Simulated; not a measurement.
# Simulated STM of WGe2N4, 2 layers, AA'

Wanted: filled- and empty-state images of WGe2N4, 2 layers, AA'.

Method: plane-wave DFT, PBE-D3(BJ), built-in PAW, in the first sound run; inputs show where later runs differ.

## 1. The starting structure

The cell holds 14 atoms: 8 N, 4 Ge and 2 W. Cell: a = 3.020 Å, b = 3.020 Å, c = 66.829 Å, α = 90.0°, β = 90.0°, γ = 120.0°. Vacuum lies along c.

Structure file:

```xyz
14
Lattice="3.0200 0.0000 0.0000 -1.5100 2.6154 0.0000 0.0000 0.0000 66.8291" Properties=species:S:1:pos:R:3
N     0.0000    0.0000   24.4500
Ge    0.0000    1.7436   25.0378
N     0.0000    1.7436   26.8778
W     0.0000    0.0000   28.1323
N     0.0000    1.7436   29.3868
Ge    0.0000    1.7436   31.2268
N     0.0000    0.0000   31.8145
N     0.0000    1.7436   35.0145
Ge    0.0000    0.0000   35.6023
N     0.0000    0.0000   37.4423
W     0.0000    1.7436   38.6968
N     0.0000    0.0000   39.9513
Ge    0.0000    0.0000   41.7913
N     0.0000    1.7436   42.3791
```

## 2. Relaxation

The starting cell is a guess, so the in-plane lattice and the atoms are relaxed first, with the slab cut off from its images along the normal.

The input, input.yaml:

```yaml
crystal:
  lattice:
    - [3.02, 0.0, 0.0]
    - [-1.51, 2.6153967194, 0.0]
    - [0.0, 0.0, 66.8290571678]
  atoms:
    - { symbol: "N", position: [0.0, 0.0, 0.36585882] }
    - { symbol: Ge, position: [0.3333333333, 0.6666666667, 0.3746538585] }
    - { symbol: "N", position: [0.3333333333, 0.6666666667, 0.4021867922] }
    - { symbol: W, position: [0.0, 0.0, 0.4209585693] }
    - { symbol: "N", position: [0.3333333333, 0.6666666667, 0.4397303464] }
    - { symbol: Ge, position: [0.3333333333, 0.6666666667, 0.4672632801] }
    - { symbol: "N", position: [0.0, 0.0, 0.4760583185] }
    - { symbol: "N", position: [0.3333333333, 0.6666666667, 0.5239416815] }
    - { symbol: Ge, position: [0.0, 0.0, 0.5327367199] }
    - { symbol: "N", position: [0.0, 0.0, 0.5602696536] }
    - { symbol: W, position: [0.3333333333, 0.6666666667, 0.5790414307] }
    - { symbol: "N", position: [0.0, 0.0, 0.5978132078] }
    - { symbol: Ge, position: [0.0, 0.0, 0.6253461415] }
    - { symbol: "N", position: [0.3333333333, 0.6666666667, 0.63414118] }
  periodic: [true, true, false]
kpoints:
  mp_grid: { grid: [11, 11, 1] }
hamiltonian:
  xc: pbe
  dispersion: d3bj
scf:
  occupations: { method: fermi_dirac, width: 0.05 }
  convergence: { dr2_threshold: 1.0e-09 }
relax:
  f_tol: 0.015
  max_steps: 90
  cell: {}
output:
  write_potential: true
  write_density: true
  volumetric_format: npy
```

Started as:

```bash
$ dft run input.yaml --threads 4 --pin off --max-ram 6144MiB --backend cpu --events-out ev --progress --plain --runs-dir out
```

Numbers of over 12 decimals in the logs are rounded to 6 here.

Log:

```text
Warning: relax.cell: scf.convergence.dr2_threshold = 1e-9 eV is looser than the 1.79479762232e-10 eV advised for a relaxation that steers and ends on the stress (1e-10 eV for each atom of the cell: 14, times the square of relax.cell.stress_2d_tol = 0.05 N/m over 27.9 Å (the atoms' height at the walk's start and 5 Å past either face), 1.790e-2 GPa, over a crystal's default 0.05). What an SCF threshold leaves in a stress goes as its square root, and in the free energy as the threshold itself, and one threshold admits the most on a small cell: [figures from the program's tests cut] Set scf.convergence.dr2_threshold to 1.79479762232e-10 eV or tighter. [rest of the remark cut]
Engine: dft, aarch64-unknown-linux-gnu
Pseudopotentials: kind: paw
Pseudopotential: N, paw, valence charge 5, recommended cutoff 420 eV (normal), N.paw
Pseudopotential: Ge, paw, valence charge 14, recommended cutoff 420 eV (normal), Ge.paw
Pseudopotential: W, paw, valence charge 14, recommended cutoff 420 eV (normal), W.paw
Functional definition: PBE
  parameter kappa = 0.804
  parameter beta = 0.066725
  exchange = pbe_x(kappa = kappa, mu = beta*pi^2/3)
  correlation = pbe_c(beta = beta)
Crystal: 14 atoms, lattice volume = 527.849 Å³
Basis set: ecut = 420 eV, 10135 PW (Γ), exchange–correlation on 48×48×900 points (8 copies of the dense FFT grid, shifted against one another)
Bands: 76, of which v1, the nominal top of the filled ones, is band 62 counted from 1 (61 counted from 0)
Symmetry: 12 space group operations
Space group: P-3m1 (ITA 164), of the structure as read, at distance tolerance 8.1e-5 Å
k-points: 16 of 121
Non-local potential: N, projectors of the file, l = 0: 2, l = 1: 2, l = 2: 1
Non-local potential: Ge, projectors of the file, l = 0: 2, l = 1: 2, l = 2: 3, l = 3: 1
Non-local potential: W, projectors of the file, l = 0: 3, l = 1: 2, l = 2: 2, l = 3: 1
PAW form: soft (Blöchl's): semilocal exchange-correlation on the pseudo side does not see the compensation charge
PAW one-centre angular grid: N, 110 points (default); XC on 64 Gauss nodes
PAW one-centre angular grid: Ge, 590 points (default); XC on 64 Gauss nodes
PAW one-centre angular grid: W, 590 points (default); XC on 64 Gauss nodes
Initial density: superposition of atomic densities (neutral atoms: chi_scale 0, normalization atom), corrected by the library's trained network
Initial wavefunctions: pseudopotential atomic-orbital guess
Functional: x = pbe(κ = 0.804, μ = 0.219515), c = pbe(β = 0.066725)
SCF iter   1: F=—  HF=-41027.827836 eV  |F-HF|=—  |Δ(HF+E_count)|=         —  Δρ=3.03e-3  dr2=5.78e-2  ethr=1.77e-3  ⟨swp⟩=12.3  Hψ=7572  notcnv=0  defer=22
preconditioner: auto → Resta (q_TF=auto, 2.143 Å⁻¹)  ε∞=1.9  [insulator: Δε(μ)=1.825 eV  Ē_g=18.098 eV  σ=0.050 eV  W_gap=1.00  n_scr=44 (ndim 8)  ℏωp=16.8 eV  f_vac=0.687  D(μ)=0.00/eV (n_scr^D=0)  ε∞_Penn≈1.9  vacuum switching on, ρ_ref=2.4e-2 e/Å³]
SCF iter   2: F=—  HF=-41027.835682 eV  |F-HF|=—  |Δ(HF+E_count)|=   7.85e-3  Δρ=2.22e-3  dr2=5.14e-2  ethr=4.66e-5  ⟨swp⟩=4.1  Hψ=3569  notcnv=0  defer=106
SCF iter   3: F=—  HF=-41027.831120 eV  |F-HF|=—  |Δ(HF+E_count)|=   4.56e-3  Δρ=1.26e-3  dr2=8.60e-3  ethr=4.15e-5  ⟨swp⟩=2.8  Hψ=1781  notcnv=0  defer=106
SCF iter   4: F=—  HF=-41027.832521 eV  |F-HF|=—  |Δ(HF+E_count)|=   1.40e-3  Δρ=6.65e-4  dr2=3.17e-3  ethr=6.94e-6  ⟨swp⟩=3.1  Hψ=2161  notcnv=0  defer=106
SCF iter   5: F=—  HF=-41027.832672 eV  |F-HF|=—  |Δ(HF+E_count)|=   1.52e-4  Δρ=1.50e-4  dr2=6.05e-5  ethr=2.56e-6  ⟨swp⟩=3.1  Hψ=1916  notcnv=0  defer=106
SCF iter   6: F=—  HF=-41027.832767 eV  |F-HF|=—  |Δ(HF+E_count)|=   9.46e-5  Δρ=6.57e-5  dr2=1.19e-5  ethr=4.88e-8  ⟨swp⟩=3.4  Hψ=2775  notcnv=0  defer=106
SCF iter   7: F=—  HF=-41027.832776 eV  |F-HF|=—  |Δ(HF+E_count)|=   8.92e-6  Δρ=2.95e-5  dr2=3.87e-6  ethr=9.63e-9  ⟨swp⟩=3.2  Hψ=2437  notcnv=0  defer=106
SCF iter   8: F=—  HF=-41027.832875 eV  |F-HF|=—  |Δ(HF+E_count)|=   9.94e-5  Δρ=1.22e-5  dr2=7.59e-7  ethr=3.12e-9  ⟨swp⟩=3.4  Hψ=2321  notcnv=0  defer=106
SCF iter   9: F=—  HF=-41027.832876 eV  |F-HF|=—  |Δ(HF+E_count)|=   2.05e-7  Δρ=3.48e-6  dr2=4.48e-8  ethr=6.12e-10  ⟨swp⟩=3.2  Hψ=2251  notcnv=0  defer=106
SCF iter  10: F=—  HF=-41027.832876 eV  |F-HF|=—  |Δ(HF+E_count)|=   1.13e-7  Δρ=1.02e-6  dr2=3.56e-9  ethr=3.61e-11  ⟨swp⟩=3.1  Hψ=2741  notcnv=0  defer=106
SCF iter  11: F=—  HF=-41027.832876 eV  |F-HF|=—  |Δ(HF+E_count)|=   1.76e-8  Δρ=4.65e-7  dr2=1.20e-9  ethr=1.00e-12  ⟨swp⟩=14.1  Hψ=10811  notcnv=0
SCF iter  12: F=-41027.832876 eV  HF=-41027.832876 eV  |F-HF|=4.73e-10  |Δ(HF+E_count)|=   1.30e-9  Δρ=2.30e-7  dr2=3.13e-10  ethr=1.00e-12  ⟨swp⟩=12.5  Hψ=8976  notcnv=0
SCF 1 converged in 12 iterations: F = -41027.832876 eV  dr2 = 3.13e-10
  greatest PAW one-centre occupation: 1.000 electrons in one spin orbital (limit 2), on the W atom at site 10 (counted from 0), in its partial waves of l = 0
relax step   1: F+E_penalty+E_count = -41027.83287576 eV  Δ(F+E_penalty+E_count) = +0.000e0 eV  max|allowed force component| = 1.574e0 eV/Å  Δτ_max = 0.0000 Å  P = -9.663 N/m  Ω = 527.849 Å³  fix = [c, alpha, beta]  reactions: c -0.000 N/m  (12 SCF iters, accepted)
Crystal: 14 atoms, lattice volume = 518.416 Å³
Basis set: ecut = 420 eV, 9835 PW (Γ), exchange–correlation on 48×48×900 points (8 copies of the dense FFT grid, shifted against one another)
Initial density: handed on by an earlier stage of this run
Initial wavefunctions: those handed on with the density
iter 1 solved again at ethr=8.78e-4 eV; its pass at ethr=3.10e-3 eV (dr2=1.09e0 eV) is discarded
SCF iter   1: F=—  HF=-41028.275316 eV  |F-HF|=—  |Δ(HF+E_count)|=         —  Δρ=1.99e-2  dr2=1.09e0  ethr=8.78e-4  ⟨swp⟩=3.9  Hψ=8286  notcnv=0  defer=24
preconditioner: auto → Resta (q_TF=auto, 2.150 Å⁻¹)  ε∞=1.9  [insulator: Δε(μ)=1.590 eV  Ē_g=18.269 eV  σ=0.050 eV  W_gap=1.00  n_scr=44 (ndim 8)  ℏωp=16.9 eV  f_vac=0.693  D(μ)=0.00/eV (n_scr^D=0)  ε∞_Penn≈1.9  vacuum switching on, ρ_ref=2.4e-2 e/Å³]
SCF iter   2: F=—  HF=-41028.053670 eV  |F-HF|=—  |Δ(HF+E_count)|=   2.22e-1  Δρ=9.78e-3  dr2=2.46e-1  ethr=8.78e-4  ⟨swp⟩=4.9  Hψ=2419  notcnv=0  defer=16
SCF iter   3: F=—  HF=-41028.094272 eV  |F-HF|=—  |Δ(HF+E_count)|=   4.06e-2  Δρ=5.59e-3  dr2=5.38e-1  ethr=1.98e-4  ⟨swp⟩=5.2  Hψ=3189  notcnv=0  defer=93
SCF iter   4: F=—  HF=-41028.035255 eV  |F-HF|=—  |Δ(HF+E_count)|=   5.90e-2  Δρ=1.63e-3  dr2=2.91e-2  ethr=1.98e-4  ⟨swp⟩=4.8  Hψ=2225  notcnv=0  defer=114
SCF iter   5: F=—  HF=-41028.032768 eV  |F-HF|=—  |Δ(HF+E_count)|=   2.49e-3  Δρ=8.91e-4  dr2=3.08e-3  ethr=2.35e-5  ⟨swp⟩=3.4  Hψ=2355  notcnv=0  defer=116
[...]
relax step   5: F+E_penalty+E_count = -41028.04837700 eV  Δ(F+E_penalty+E_count) = -8.120e-4 eV  max|allowed force component| = 6.968e-3 eV/Å  Δτ_max = 0.0092 Å  P = -0.014 N/m  Ω = 520.394 Å³  energy of the carried Pulay correction = +6.901e-3 eV  fix = [c, alpha, beta]  reactions: c -0.000 N/m  (10 SCF iters, accepted)
[...]
relax step   6: F+E_penalty+E_count = -41028.04178591 eV  Δ(F+E_penalty+E_count) = +6.591e-3 eV  max|allowed force component| = 6.695e-3 eV/Å  Δτ_max = 0.0000 Å  P = -0.164 N/m  Ω = 520.394 Å³  fix = [c, alpha, beta]  reactions: c -0.000 N/m  stress off target by 1.64e-1 N/m on what of the cell is left free  SCF on the basis re-selected at this cell (its energy is not comparable with the rows above)  (6 SCF iters)
[...]
relax step   7: F+E_penalty+E_count = -41028.04194791 eV  Δ(F+E_penalty+E_count) = -1.620e-4 eV  max|allowed force component| = 2.812e-3 eV/Å  Δτ_max = 0.0008 Å  P = -0.008 N/m  Ω = 520.242 Å³  energy of the carried Pulay correction = +1.422e-4 eV  fix = [c, alpha, beta]  reactions: c -0.000 N/m  (7 SCF iters, accepted)
iter 1 solved again at ethr=1.44e-7 eV; its pass at ethr=3.10e-3 eV (dr2=1.78e-4 eV) is discarded
SCF iter   1: F=—  HF=-41028.041651 eV  |F-HF|=—  |Δ(HF+E_count)|=         —  Δρ=1.54e-6  dr2=7.45e-9  ethr=1.44e-7  ⟨swp⟩=8.0  Hψ=14646  notcnv=0
eigensolver tolerance schedule: the retry pair's looser diagonalisation over-reported the residual by 23910.26 of it (diagonalisation noise at an unbounded share of the residual, at the tolerance the schedule requests for it); recorded, not acted on — ethr = c·dr2/N_el stays at c = 1.0e-1
SCF iter   2: F=—  HF=-41028.041832 eV  |F-HF|=—  |Δ(HF+E_count)|=   1.81e-4  Δρ=1.01e-6  dr2=1.14e-8  ethr=6.01e-12  ⟨swp⟩=7.8  Hψ=6037  notcnv=0
SCF iter   3: F=—  HF=-41028.041832 eV  |F-HF|=—  |Δ(HF+E_count)|=   2.15e-9  Δρ=6.18e-7  dr2=1.37e-9  ethr=6.01e-12  ⟨swp⟩=3.9  Hψ=2339  notcnv=0
SCF iter   4: F=—  HF=-41028.041832 eV  |F-HF|=—  |Δ(HF+E_count)|=  1.09e-10  Δρ=4.42e-7  dr2=1.04e-9  ethr=1.00e-12  ⟨swp⟩=21.2  Hψ=11826  notcnv=0
SCF iter   5: F=-41028.041832 eV  HF=-41028.041832 eV  |F-HF|=2.33e-9  |Δ(HF+E_count)|=  5.97e-10  Δρ=1.86e-7  dr2=1.88e-10  ethr=1.00e-12  ⟨swp⟩=11.8  Hψ=8747  notcnv=0
SCF 8 converged in 5 iterations: F = -41028.041832 eV  dr2 = 1.88e-10
relax step   8: F+E_penalty+E_count = -41028.04183182 eV  Δ(F+E_penalty+E_count) = +1.161e-4 eV  max|allowed force component| = 2.825e-3 eV/Å  Δτ_max = 0.0000 Å  P = -0.010 N/m  Ω = 520.242 Å³  fix = [c, alpha, beta]  reactions: c -0.000 N/m  stress off target by 1.01e-2 N/m on what of the cell is left free  SCF on the basis re-selected at this cell (its energy is not comparable with the rows above)  (5 SCF iters)
basis re-selected at this cell: Δ(F+E_penalty+E_count) = +1.161e-4 eV, ΔP = -0.002 N/m vs the last step (what re-selecting the basis moved, of the pressure what is left beyond the Pulay correction that the steps carried, after the strain that the cell walked since its last selection, with what the two solves' SCF thresholds leave and, on support functions, any second-order correction that the steps lacked; it is no m [...]
WARN: The output density's exchange-correlation potential varies sharply where the density is thin. Do not read a vacuum level from v_tot or v_xc, or from such a field of the output density. On a cell that repeats whose density bears no net charge and no dipole along the vacuum's axis use v_es (v_loc + v_h of the components); under efield.dipole_correction with no amplitude use v_es + v_field, which holds any externa [...]
SCF converged after 5 iterations
Free energy (F): -41028.041832 eV
Harris-Foulkes:  -41028.041832 eV  (|F-HF|=2.33e-9)
Internal energy: -41028.041832 eV  (E = F + TS)
E sigma→0 (E₀):  -41028.041832 eV
Entropy (-TS):   -0.000000 eV (-0.000 meV/atom)
Fermi energy:    -4.571198 eV
--- Per-component energies (eV) ---
  E_band       = -2974.782971
  E_kinetic    = 2398.186091
  E_local      = -1813291.549901  (includes V_loc(G=0)·N_el)
  E_nonlocal   = 2058.077715
  E_hartree    = 904444.845322
  E_xc         = -1316.849869
  E_vxc        = -1348.018288  (∫ρ·V_xc dr)
  E_paw        = -26238.557231  (= ΣΔE_a)
  E_vpaw       = -1681.162524  (= ΣTr[D̂ρ^β])
  E_aug_tail   = 0.001888  (compensation charges beyond the density's cutoff)
  E_ewald      = 890921.485250
  E_disp       = -3.681096  (pairwise vdW)
  E_smearing   = -0.000000  (= −TS)
  E_closure    = 0.000000  (closes the sum)
  Σ components = -41028.041832   (vs F -41028.041832, Δ=0.00e0)
--- Forces (eV/Å), atoms counted from 1 ---
  atom   1  N     -0.00000000    -0.00000000    -0.00259137
  atom   2  Ge     0.00000000     0.00000000     0.00218151
  atom   3  N     -0.00000000    -0.00000000     0.00153065
  atom   4  W     -0.00000000    -0.00000000    -0.00020287
  atom   5  N     -0.00000000    -0.00000000    -0.00123393
  atom   6  Ge     0.00000000     0.00000000     0.00278810
  atom   7  N     -0.00000000    -0.00000000    -0.00282476
  atom   8  N      0.00000000     0.00000000     0.00282476
  atom   9  Ge    -0.00000000    -0.00000000    -0.00278810
  atom  10  N      0.00000000     0.00000000     0.00123393
  atom  11  W      0.00000000     0.00000000     0.00020287
  atom  12  N      0.00000000     0.00000000    -0.00153065
  atom  13  Ge    -0.00000000    -0.00000000    -0.00218151
  atom  14  N      0.00000000     0.00000000     0.00259137
  max |Σ_I F_I| component: 1.02e-16 eV/Å
--- 2D stress c σ (N/m, compression-positive) ---
       -0.010070       0.000000      -0.000000
       -0.000000      -0.010070       0.000000
       -0.000000       0.000000      -0.000000
  P = ½ c Tr σ = -0.0101 N/m
--- Band table (eV; the first three rows and the last of 16) ---
  k-point 0: bands = [... 58 lower, -7.8195, -7.2475, -5.6313, -5.3930, -3.4680, -3.3976, -3.2653, -3.1552, ... 10 higher]
  k-point 1: bands = [... 58 lower, -7.5823, -7.2027, -5.5186, -5.4013, -3.4756, -3.3446, -3.1786, -3.0058, ... 10 higher]
  k-point 2: bands = [... 58 lower, -7.6324, -7.3539, -5.8944, -5.8915, -3.4137, -3.2464, -2.9291, -2.7738, ... 10 higher]
  k-point 15: bands = [... 58 lower, -7.5618, -7.5036, -6.0764, -6.0757, -3.7210, -3.7170, -1.8844, -1.8315, ... 10 higher]
  the weakly bound empty levels are not read free of the cell's end (no_gap_told)
--- Relaxed structure (6 steps of the walk, 6 accepted, 2 SCFs on fresh bases) ---
  F+E_penalty+E_count = -41028.04183182 eV   max|allowed force component| = 2.825e-3 eV/Å   (the final SCF, on the basis selected at the relaxed cell)
  cell:  # Å, volume = 520.2421 Å³
    - [2.998160, 0.0, 0]
    - [-1.499080, 2.596483, 0]
    - [0, 0, 66.8290571678]
  atoms:
    - { symbol: N, position: [1.4767142033719567e-17, -5.088522196306351e-17, 0.367803] }
    - { symbol: Ge, position: [0.333333, 0.666667, 0.377312] }
    - { symbol: N, position: [0.333333, 0.666667, 0.405402] }
    - { symbol: W, position: [1.7014831085021224e-17, -5.0885221963063566e-17, 0.423695] }
    - { symbol: N, position: [0.333333, 0.666667, 0.441984] }
    - { symbol: Ge, position: [0.333333, 0.666667, 0.470051] }
    - { symbol: N, position: [1.8803954321599095e-17, -5.0885221963063517e-17, 0.479425] }
    - { symbol: N, position: [0.333333, 0.666667, 0.520575] }
    - { symbol: Ge, position: [1.344743428498259e-18, -5.0885221963063245e-17, 0.529949] }
    - { symbol: N, position: [2.8594918604186958e-18, -5.088522196306321e-17, 0.558016] }
    - { symbol: W, position: [0.333333, 0.666667, 0.576305] }
    - { symbol: N, position: [1.3006367583199041e-19, -5.088522196306321e-17, 0.594598] }
    - { symbol: Ge, position: [1.7123033730754824e-18, -5.0885221963063264e-17, 0.622688] }
    - { symbol: N, position: [0.333333, 0.666667, 0.632197] }
```

Wall time 1.7 min (4 threads of Arm Neoverse V2, shared host); peak memory 1.6 GiB; 6.6 min of CPU time.

The steps of the relaxation:

```csv
step,energy less that of the first step (eV),largest force component (eV/Å),volume (Å³)
1,0.0000,1.5742,527.85
2,-0.2002,0.3224,518.42
3,-0.2128,0.1111,519.24
4,-0.2147,0.0204,520.92
5,-0.2155,0.0070,520.39
6*,-0.2089,0.0067,520.39
7,-0.2091,0.0028,520.24
8*,-0.2090,0.0028,520.24
```

Relaxation steps marked * repeat the geometry before them on a plane-wave basis chosen anew for their cell, so energy and pressure can jump there.

Forces are held to the 12 operations that the run works with; a distortion that breaks them can't arise in this run.

```csv
cell as run,before,after,change
a (Å),3.020,2.998,-0.7 %
b (Å),3.020,2.998,-0.7 %
```

The atoms that moved most (Å, along periodic axes as changes of fractional coordinates times the final cell, across vacuum about the mean position):

```csv
atom,dx,dy,dz,length
N8,0.000,0.000,-0.225,0.225
N7,0.000,0.000,0.225,0.225
N3,0.000,0.000,0.215,0.215
N12,0.000,0.000,-0.215,0.215
Ge6,0.000,0.000,0.186,0.186
Ge9,0.000,0.000,-0.186,0.186
W11,0.000,0.000,-0.183,0.183
W4,0.000,0.000,0.183,0.183
```

The relaxed structure:

```xyz
14
Lattice="2.9982 0.0000 0.0000 -1.4991 2.5965 0.0000 0.0000 0.0000 66.8291" Properties=species:S:1:pos:R:3
N     0.0000    0.0000   24.5799
Ge    0.0000    1.7310   25.2154
N     0.0000    1.7310   27.0926
W     0.0000    0.0000   28.3151
N     0.0000    1.7310   29.5374
Ge    0.0000    1.7310   31.4130
N     0.0000    0.0000   32.0396
N     0.0000    1.7310   34.7895
Ge    0.0000    0.0000   35.4160
N     0.0000    0.0000   37.2917
W     0.0000    1.7310   38.5139
N     0.0000    0.0000   39.7364
Ge    0.0000    0.0000   41.6137
N     0.0000    1.7310   42.2491
```

The lattice constant a goes from 3.020 to 2.998 Å.

(Part 1 of 4 ends here.)

[Logs are printed without paths, hosts, clocks, repeated set-up lines and the standing remarks that a program may print on its own settings, such as how far it seeks lower states.]

[Hosts, paths, dates, database ids (printed as entryN), source tags and the programs' standing remarks are cut or masked in the printed files.]
